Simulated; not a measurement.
# From r2SCAN to G0W0: Ag3AuSe2 (I4_132)

Aim: the quasiparticle gap of Ag3AuSe2 (I4_132), starting from r2SCAN.

Method: r2SCAN, then G0W0 on it, plane waves, PAW.

In doubt: one-shot GW on d or f shells is unsure (step 3), so the values of those runs are not to be relied on.

## (1) The starting structure

It takes space group I4_132 (No. 214, cubic). Conventional cell: a = 9.950 Å, b = 9.950 Å, c = 9.950 Å, α = 90.00°, β = 90.00°, γ = 90.00°. Nearest to Ag lie 4 Se at 2.74 to 2.87 Å and 2 Au at 3.01 Å and 2 Ag at 3.01 Å. Nearest to Se lie 1 Au at 2.48 Å and 6 Ag at 2.74 to 2.87 Å. Nearest to Au lie 2 Se at 2.48 Å. Farther neighbours and most contacts between anions are not listed.

Geometry: measured cell, ions relaxed with r2SCAN. The runs that relaxed it are not among those shown. Spin-orbit coupling is left out unless a step names it. The default PAW set here is soft_2. Its files were made with PBE.

## (2) Bands along the symmetry lines

Levels along a band path and on the mesh show where this functional puts the band edges.

This step: DFT, r2SCAN, plane waves, PAW.

File input.yaml:

```yaml
crystal:
  lattice:
    - [-4.975, 4.975, 4.975]
    - [4.975, -4.975, 4.975]
    - [4.975, 4.975, -4.975]
  atoms:
    - { symbol: Ag, position: [0.25, 0.6207106707, 0.3707106707] }
    - { symbol: Ag, position: [0.6207106707, 0.75, 0.3707106707] }
    - { symbol: Ag, position: [0.75, 0.8792893293, 0.1292893293] }
    - { symbol: Ag, position: [0.8792893293, 0.25, 0.1292893293] }
    - { symbol: Ag, position: [0.3707106707, 0.25, 0.6207106707] }
    - { symbol: Ag, position: [0.3707106707, 0.6207106707, 0.75] }
    - { symbol: Ag, position: [0.1292893293, 0.75, 0.8792893293] }
    - { symbol: Ag, position: [0.1292893293, 0.8792893293, 0.25] }
    - { symbol: Ag, position: [0.25, 0.1292893293, 0.8792893293] }
    - { symbol: Ag, position: [0.6207106707, 0.3707106707, 0.25] }
    - { symbol: Ag, position: [0.75, 0.3707106707, 0.6207106707] }
    - { symbol: Ag, position: [0.8792893293, 0.1292893293, 0.75] }
    - { symbol: Se, position: [0.5378148057, 0.5378148057, 0.5378148057] }
    - { symbol: Se, position: [0.5378148057, 0.5, 0.0] }
    - { symbol: Se, position: [0.5, 0.0, 0.9621851943] }
    - { symbol: Se, position: [0.0, 0.5378148057, 0.5] }
    - { symbol: Se, position: [0.9621851943, 0.5, 0.0] }
    - { symbol: Se, position: [0.9621851943, 0.9621851943, 0.9621851943] }
    - { symbol: Se, position: [0.0, 0.9621851943, 0.5] }
    - { symbol: Se, position: [0.5, 0.0, 0.5378148057] }
    - { symbol: Au, position: [0.25, 0.25, 0.25] }
    - { symbol: Au, position: [0.25, 0.5, 0.0] }
    - { symbol: Au, position: [0.5, 0.0, 0.25] }
    - { symbol: Au, position: [0.0, 0.25, 0.5] }
kpoints:
  mp_grid: { grid: [4, 4, 4] }
  band_path:
    path:
      - [[0.0, 0.0, 0.0], [0.5, -0.5, 0.5], [0.0, 0.0, 0.5], [0.0, 0.0, 0.0], [0.25, 0.25, 0.25], [0.5, -0.5, 0.5]]
      - [[0.25, 0.25, 0.25], [0.0, 0.0, 0.5]]
    npoints: 10
hamiltonian:
  xc: r2scan
scf:
  occupations: { method: fermi_dirac, width: 0.02 }
  n_extra_bands: 12
output:
  eigenvalues: true
```

Launch:

```bash
> dft run input.yaml --threads 16 --pin off --max-ram 82944MiB --backend cuda --events-out ev --progress --plain --runs-dir out --devices 1 --max-vram 78GiB
```

Numbers of over 12 decimals in the logs are rounded to 6 here.

The program printed:

```text
scf.n_extra_bands = 12 over 216 filled bands (N_el = 432.0): the run solves 228 bands
GPUs: using 1 of 1 available (devices: 1).
Engine: dft, aarch64-unknown-linux-gnu
Pseudopotentials: kind: paw
Pseudopotential: Ag, paw, valence charge 19, recommended cutoff 500 eV (meta_gga), Ag.paw
Pseudopotential: Se, paw, valence charge 16, recommended cutoff 500 eV (meta_gga), Se.paw
Pseudopotential: Au, paw, valence charge 19, recommended cutoff 500 eV (meta_gga), Au.paw
Functional definition: r2SCAN
  parameter k0 = 0.174
  parameter k1 = 0.065
  parameter a1 = 4.9479
  exchange = r2scan_x(k0 = k0, k1 = k1, a1 = a1)
  correlation = r2scan_c
[...]
Crystal: 24 atoms, lattice volume = 492.537 Å³
Basis set: ecut = 500 eV, 12527 PW (Γ), exchange–correlation on 256×256×256 points (64 copies of the dense FFT grid, shifted against one another)
Bands: 228, of which v1, the nominal top of the filled ones, is band 216 counted from 1 (215 counted from 0)
Symmetry: 24 space group operations
Space group: I4132 (ITA 214), of the structure as read, at distance tolerance 7.9e-5 Å
k-points: 8 of 64
Non-local potential: Ag, projectors of the file, l = 0: 3, l = 1: 2, l = 2: 2, l = 3: 1
Non-local potential: Se, projectors of the file, l = 0: 2, l = 1: 2, l = 2: 3, l = 3: 1
Non-local potential: Au, projectors of the file, l = 0: 3, l = 1: 2, l = 2: 2, l = 3: 1
PAW form: soft (Blöchl's): semilocal exchange-correlation on the pseudo side does not see the compensation charge
PAW frozen core: Ag, regenerated for the run's functional (the file was generated under x = pbe(κ = 0.804, μ = 0.219515), c = pbe(β = 0.066725))
PAW frozen core: Se, regenerated for the run's functional (the file was generated under x = pbe(κ = 0.804, μ = 0.219515), c = pbe(β = 0.066725))
PAW frozen core: Au, regenerated for the run's functional (the file was generated under x = pbe(κ = 0.804, μ = 0.219515), c = pbe(β = 0.066725))
PAW one-centre angular grid: Ag, 590 points (default); XC on 160 Gauss nodes
PAW one-centre angular grid: Se, 590 points (default); XC on 160 Gauss nodes
PAW one-centre angular grid: Au, 590 points (default); XC on 160 Gauss nodes
Initial density: superposition of atomic densities (neutral atoms: chi_scale 0, normalization atom), corrected by the library's trained network
Initial wavefunctions: pseudopotential atomic-orbital guess
[...]
Functional: x = r2scan, c = r2scan; τ floored in thin density (d = 2e-4 eV/Å³)
SCF iter   1: F=—  HF=-187729.918737 eV  |F-HF|=—  |Δ(HF+E_count)|=         —  Δρ=1.10e-2  dr2=5.77e-1  dr2_τ=1.07e-1  ethr=1.77e-3  ⟨swp⟩=5.2  Hψ=5976  notcnv=0
preconditioner: auto → Resta (q_TF=auto, 2.669 Å⁻¹)  ε∞=13.0  [insulator: Δε(μ)=0.470 eV  Ē_g=7.230 eV  σ=0.020 eV  W_gap=1.00  n_scr=140 (ndim 8)  ℏωp=25.0 eV  f_vac=0.058  D(μ)=0.00/eV (n_scr^D=0)  ε∞_Penn≈13.0]
SCF iter   2: F=—  HF=-187729.857040 eV  |F-HF|=—  |Δ(HF+E_count)|=   6.17e-2  Δρ=5.19e-3  dr2=1.14e-1  dr2_τ=1.53e-2  ethr=1.34e-4  ⟨swp⟩=2.0  Hψ=3080  notcnv=0  defer=32
SCF iter   3: F=—  HF=-187729.869492 eV  |F-HF|=—  |Δ(HF+E_count)|=   1.25e-2  Δρ=1.99e-3  dr2=2.35e-2  dr2_τ=7.04e-4  ethr=2.64e-5  ⟨swp⟩=2.0  Hψ=2615  notcnv=0  defer=32
SCF iter   4: F=—  HF=-187729.874887 eV  |F-HF|=—  |Δ(HF+E_count)|=   5.39e-3  Δρ=4.66e-4  dr2=9.45e-4  dr2_τ=1.67e-4  ethr=5.43e-6  ⟨swp⟩=2.0  Hψ=2752  notcnv=0  defer=32
SCF iter   5: F=—  HF=-187729.863992 eV  |F-HF|=—  |Δ(HF+E_count)|=   1.09e-2  Δρ=2.14e-4  dr2=2.88e-4  dr2_τ=1.32e-5  ethr=2.19e-7  ⟨swp⟩=2.0  Hψ=3390  notcnv=0  defer=32
SCF iter   6: F=—  HF=-187729.864025 eV  |F-HF|=—  |Δ(HF+E_count)|=   3.28e-5  Δρ=8.44e-5  dr2=4.77e-5  dr2_τ=1.65e-6  ethr=6.67e-8  ⟨swp⟩=2.0  Hψ=2688  notcnv=0  defer=32
SCF iter   7: F=—  HF=-187729.869613 eV  |F-HF|=—  |Δ(HF+E_count)|=   5.59e-3  Δρ=2.60e-5  dr2=6.79e-6  dr2_τ=4.17e-7  ethr=1.10e-8  ⟨swp⟩=2.9  Hψ=3398  notcnv=0  defer=32
SCF iter   8: F=—  HF=-187729.869613 eV  |F-HF|=—  |Δ(HF+E_count)|=   1.70e-7  Δρ=1.03e-5  dr2=1.08e-6  dr2_τ=3.02e-8  ethr=1.57e-9  ⟨swp⟩=2.0  Hψ=3008  notcnv=0  defer=32
[...]
SCF 1 converged in 9 iterations: F = -187729.869613 eV  dr2 = 5.95e-8
[...]
SCF converged after 9 iterations
[...]
k-point 2: bands = ["-94.5913", "-94.5913", "-94.5912", "-94.5912", "-81.0441", "-81.0440", "-81.0433", "-81.0432", "-81.0429", "-81.0424", "-81.0417", "-81.0413", "-81.0409", "-81.0408", "-81.0402", "-81.0400", "-45.6580", "-45.6579", "-45.6578", "-45.6578", "-45.3638", "-45.3637", "-45.3630", "-45.3615", "-45.3592", "-45.3578", "-45.3570", "-45.3569", "-43.7198", "-43.7166", "-43.7156", "-43.7154", "-43.7154", "- [...]
  k-point 7: bands = ["-94.5913", "-94.5913", "-94.5913", "-94.5912", "-81.0437", "-81.0437", "-81.0437", "-81.0432", "-81.0432", "-81.0432", "-81.0410", "-81.0410", "-81.0410", "-81.0405", "-81.0405", "-81.0405", "-45.6580", "-45.6578", "-45.6578", "-45.6578", "-45.3638", "-45.3638", "-45.3638", "-45.3594", "-45.3594", "-45.3594", "-45.3568", "-45.3568", "-43.7202", "-43.7202", "-43.7197", "-43.7083", "-43.7083", "- [...]
```

The job ended after 5.6 s (1 × NVIDIA GB200 (shared by 2 runs) with 16 threads of Arm Neoverse V2, shared host; peak memory 2.1 GiB).

This step gave:

```
filled bands         : 216
gap                  : 0.4697 eV
valence top at       : Γ
conduction bottom at : Γ
least direct gap     : 0.4697 eV
```

Over mesh and path the gap is 0.470 eV, direct, at k = Γ.

The electronic bands at the labelled points (eV, zero at the top of the highest nominally filled band):

| point | band 213 | band 214 | band 215 | band 216 | band 217 | band 218 | band 219 | band 220 |
| --- | --- | --- | --- | --- | --- | --- | --- | --- |
| Γ | -0.28 | -0.28 | 0.00 | 0.00 | 0.47 | 0.84 | 0.84 | 1.23 |
| halfway | -0.85 | -0.48 | -0.40 | -0.28 | 1.03 | 1.95 | 2.14 | 2.19 |
| H | -0.84 | -0.72 | -0.72 | -0.72 | 2.10 | 2.10 | 2.10 | 2.64 |
| halfway | -0.75 | -0.69 | -0.43 | -0.40 | 1.56 | 2.24 | 2.30 | 2.58 |
| N | -0.54 | -0.43 | -0.27 | -0.06 | 1.31 | 1.88 | 2.30 | 2.35 |
| halfway | -0.46 | -0.31 | -0.25 | -0.03 | 0.97 | 1.29 | 1.59 | 1.78 |
| Γ | -0.28 | -0.28 | 0.00 | 0.00 | 0.47 | 0.84 | 0.84 | 1.23 |
| halfway | -0.53 | -0.43 | -0.20 | -0.17 | 1.20 | 1.57 | 1.75 | 2.02 |
| P | -0.56 | -0.56 | -0.49 | -0.49 | 2.11 | 2.11 | 2.82 | 2.82 |
| halfway | -0.75 | -0.71 | -0.57 | -0.15 | 1.67 | 2.17 | 2.29 | 2.58 |
| H | -0.84 | -0.72 | -0.72 | -0.72 | 2.10 | 2.10 | 2.10 | 2.64 |
| jump to P | -0.56 | -0.56 | -0.49 | -0.49 | 2.11 | 2.11 | 2.82 | 2.82 |
| halfway | -0.64 | -0.59 | -0.38 | -0.20 | 1.65 | 2.08 | 2.49 | 2.53 |
| N | -0.54 | -0.43 | -0.27 | -0.06 | 1.31 | 1.88 | 2.30 | 2.35 |

## (3) The quasiparticle correction

G0W0 replaces the xc potential by a self-energy built once from the orbitals of the start. Levels are corrected in the window of bands that the input names, at points of the mesh.

This step: G0W0 on r2SCAN, plane waves, PAW.

Edit input.yaml of step 2 so:

```diff
@@ -31,14 +31,13 @@
 kpoints:
-  mp_grid: { grid: [4, 4, 4] }
-  band_path:
-    path:
-      - [[0.0, 0.0, 0.0], [0.5, -0.5, 0.5], [0.0, 0.0, 0.5], [0.0, 0.0, 0.0], [0.25, 0.25, 0.25], [0.5, -0.5, 0.5]]
-      - [[0.25, 0.25, 0.25], [0.0, 0.0, 0.5]]
-    npoints: 10
+  mp_grid: { grid: [2, 2, 2] }
 hamiltonian:
   xc: r2scan
+  pseudopotentials: { kind: paw, source: dft }
 scf:
-  occupations: { method: fermi_dirac, width: 0.02 }
-  n_extra_bands: 12
-output:
-  eigenvalues: true
+  occupations: { method: fixed }
+gw:
+  n_empty_bands: 5240
+  ecut_chi: 280.0
+  qp_bands: [v4, c4]
+  qp_kpoints: band_edges
+  screening: { model: contour_deformation }
```

The program printed:

```text
GPUs: using 1 of 1 available (devices: 1).
[...]
Crystal: 24 atoms, lattice volume = 492.537 Å³
Basis set: ecut = 930 eV, 31677 PW (Γ), exchange–correlation on 432×432×432 points (64 copies of the dense FFT grid, shifted against one another)
Bands: 260, of which v1, the nominal top of the filled ones, is band 216 counted from 1 (215 counted from 0)
Symmetry: 24 space group operations
[...]
k-points: 3 of 8
[...]
SCF iter   1: F=—  HF=-188040.015826 eV  |F-HF|=—  |Δ(HF+E_count)|=         —  Δρ=8.97e-2  dr2=8.24e1  dr2_τ=1.04e1  ethr=3.10e-3  ⟨swp⟩=4.3  Hψ=2122  notcnv=0  defer=121
[...]
SCF iter   6: F=—  HF=-188025.234841 eV  |F-HF|=—  |Δ(HF+E_count)|=   4.03e-3  Δρ=4.91e-4  dr2=1.90e-3  dr2_τ=2.39e-4  ethr=5.46e-6  ⟨swp⟩=2.0  Hψ=1014  notcnv=0  defer=124
[...]
SCF iter   9: F=—  HF=-188025.234949 eV  |F-HF|=—  |Δ(HF+E_count)|=   1.19e-5  Δρ=1.74e-5  dr2=2.85e-6  dr2_τ=1.45e-7  ethr=1.59e-8  ⟨swp⟩=2.0  Hψ=1201  notcnv=0  defer=110
[...]
SCF iter  11: F=-188025.234950 eV  HF=-188025.234950 eV  |F-HF|=6.98e-10  |Δ(HF+E_count)|=   4.25e-8  Δρ=1.22e-6  dr2=8.03e-9  dr2_τ=2.33e-9  ethr=2.31e-11  ⟨swp⟩=11.3  Hψ=3921  notcnv=0
SCF 1 converged in 11 iterations: F = -188025.234950 eV  dr2 = 8.03e-9
[...]
SCF converged after 11 iterations
[...]
--- G₀W₀: contour deformation, 9 samples at zero and on the imaginary axis and 2 off it, 8 q-points, 5240 empty bands' worth ---
  eigenvalues of the whole cell's RPA ε∞ on this k-mesh (on a slab, of 1 + 4πα/V) = 22.9197, 22.9197, 22.9197; static W/v taken at q = 0 is 0.043631
  bands read: the sum over 5456 bands ends inside a degenerate multiplet in 1 slot, whose members it reads at an even weight; the widest, k=0: bands 5456 to 5458 (counted from 1) at 1/3 each
  gw.qp_kpoints: band_edges: 3 of 3 stored k-points solved, in 1 pass; an edge of the gap read off the rows below is read off those points alone
    ik  band        ε_KS         Σx   Σc(E_QP)       V_xc       Z   E_QP_lin       E_QP  E_QP is
     0   213     13.5343   -24.6133     2.3778   -21.8806  0.7394    13.1723    13.1795  root
     0   214     13.5343   -24.6133     2.3778   -21.8806  0.7394    13.1723    13.1795  root
     0   215     13.8145   -24.4523     2.2871   -21.8004  0.7421    13.4420    13.4496  root
     0   216     13.8145   -24.4523     2.2871   -21.8004  0.7421    13.4420    13.4496  root
     0   217     14.2755   -13.3605    -3.6583   -16.8288  0.7666    14.0866    14.0855  root
     0   218     14.6301   -10.7825    -3.3205   -13.8841  0.7741    14.4127    14.4113  root
     0   219     14.6301   -10.7825    -3.3205   -13.8841  0.7741    14.4127    14.4113  root
     0   220     15.0269   -11.9467    -3.7873   -15.5494  0.7698    14.8434    14.8423  root
     1   213     13.2735   -24.2924     2.4634   -21.4496  0.7364    12.8853    12.8941  root
     1   214     13.3776   -24.5497     2.3885   -21.7771  0.7387    12.9843    12.9934  root
     1   215     13.5354   -25.1290     2.3299   -22.4418  0.7412    13.1708    13.1781  root
     1   216     13.7578   -24.3635     2.2297   -21.7677  0.7424    13.3840    13.3915  root
     1   217     15.1174   -11.7209    -3.7895   -15.3115  0.7663    14.9198    14.9185  root
     1   218     15.6777   -12.7690    -3.4239   -16.0377  0.7631    15.5233    15.5225  root
     1   219     16.0975   -11.3553    -3.9653   -15.1423  0.7624    15.9204    15.9193  root
     1   220     16.1522   -11.1376    -3.9238   -14.8769  0.7627    15.9689    15.9677  root
     2   213     12.9500   -26.4575     2.3769   -23.7096  0.7392    12.5708    12.5789  root
     2   214     13.0812   -26.5985     2.7620   -23.4753  0.7338    12.7122    12.7199  root
     2   215     13.0812   -26.5985     2.7620   -23.4753  0.7338    12.7122    12.7199  root
     2   216     13.0812   -26.5985     2.7620   -23.4753  0.7338    12.7122    12.7199  root
     2   217     15.8998   -10.9248    -3.6897   -14.4215  0.7663    15.7080    15.7067  root
     2   218     15.8998   -10.9248    -3.6897   -14.4215  0.7663    15.7080    15.7067  root
     2   219     15.8998   -10.9248    -3.6897   -14.4215  0.7663    15.7080    15.7067  root
     2   220     16.4440   -12.3409    -3.8719   -16.0839  0.7564    16.3156    16.3150  root
```

It took 4.4 min on 1 × NVIDIA GB200 (shared by 2 runs) with 16 threads; peak memory 35 GiB; 6.5 min of CPU time.

This step gave:

- bands summed: 5456
- RPA ε∞ on this mesh (eigenvalues): 22.92, 22.92, 22.92
- plane waves in the screening matrix: 5281
- q-points in the mesh: 8
- G0W0 gap over the corrected points: 0.6359 eV
- k of the valence top: 0, 0, 0
- k of the conduction bottom: 0, 0, 0
- starting gap on the mesh: 0.4610 eV
- Z at the valence top: 0.7421
- Z at the conduction bottom: 0.7666
- least direct G0W0 gap over the corrected points: 0.6359 eV

Over all 3 irreducible mesh points the G0W0 gap is 0.636 eV, direct, at k = Γ. The r2SCAN gap of this run on the mesh is 0.461 eV. The two states that bound the G0W0 gap lie that far apart at the start, so the correction of the gap is 0.636 − 0.461 = +0.175 eV. The start of this run differs from the step before in mesh (4×4×4 and 2×2×2), files (soft_2 PAW and hard PAW) and plane-wave cutoff (500 eV and 930 eV). The program's warnings for this run: metallic iterate.

Labels follow the order of the start: v1 is the top filled band, c1 the lowest empty one; levels that stay degenerate share a row, the window can cut a multiplet, doubted levels are not marked in this list, bands outside the window were not corrected, and the list may be a part of the corrected levels. Levels before and after the correction, in eV, zero at the valence-band top of each column:

|  | conduction bottom | valence top |
| --- | --- | --- |
| Kohn-Sham | 0.46 | 0.00 |
| G0W0 | 0.64 | 0.00 |

|  | level | occupation | energy (eV) |
| --- | --- | --- | --- |
| Kohn-Sham | Γ v4-v3 | 2 | -0.280 |
| Kohn-Sham | Γ v2-v1 | 2 | 0.000 |
| Kohn-Sham | Γ c1 | 0 | 0.461 |
| Kohn-Sham | Γ c2-c3 | 0 | 0.816 |
| Kohn-Sham | Γ c4 | 0 | 1.212 |
| G0W0 | Γ v4-v3 | 2 | -0.270 |
| G0W0 | Γ v2-v1 | 2 | 0.000 |
| G0W0 | Γ c1 | 0 | 0.636 |
| G0W0 | Γ c2-c3 | 0 | 0.962 |
| G0W0 | Γ c4 | 0 | 1.393 |

The parts of the quasiparticle energy for the two states that bound the G0W0 gap, in eV on the run's own scale (QP = start + Σx + Σc − Vxc, with Σc at the quasiparticle energy):

| edge | k | band | start | Σx | Σc | Vxc | Z | QP |
| --- | --- | --- | --- | --- | --- | --- | --- | --- |
| valence top | Γ | 215 | 13.815 | −24.452 | 2.287 | −21.800 | 0.742 | 13.450 |
| conduction bottom | Γ | 217 | 14.275 | −13.361 | −3.658 | −16.829 | 0.767 | 14.085 |

(Part 1 of 2 ends here.)

[Paths, hosts, dates, memory and timing lines, banners, echoed tables and standing remarks are left out of the program output.]

[Logs are printed without paths, hosts, clocks, repeated set-up lines and the standing remarks that a program may print on its own settings, such as how far it seeks lower states.]

[Runs of the session that timed out or met a known fault of the program may be left out.]

[Cells called generated may have been cut or substituted from an entry of the Crystallography Open Database or the Materials Project.]

[Hosts, paths, dates, database ids (printed as entryN), source tags and the programs' standing remarks are cut or masked in the printed files.]

[Where an RPA ε∞ is given, it is that of the G0W0 mesh and is not shown converged in it. Names of k-points follow the symmetry that the program found, which can be lower than the space group named. Band edges on a path are those of the sampled points; other points can move an edge, and change direct to indirect where valleys lie close.]

[Hybrid gaps are those of their k-mesh and are not shown converged in it.]
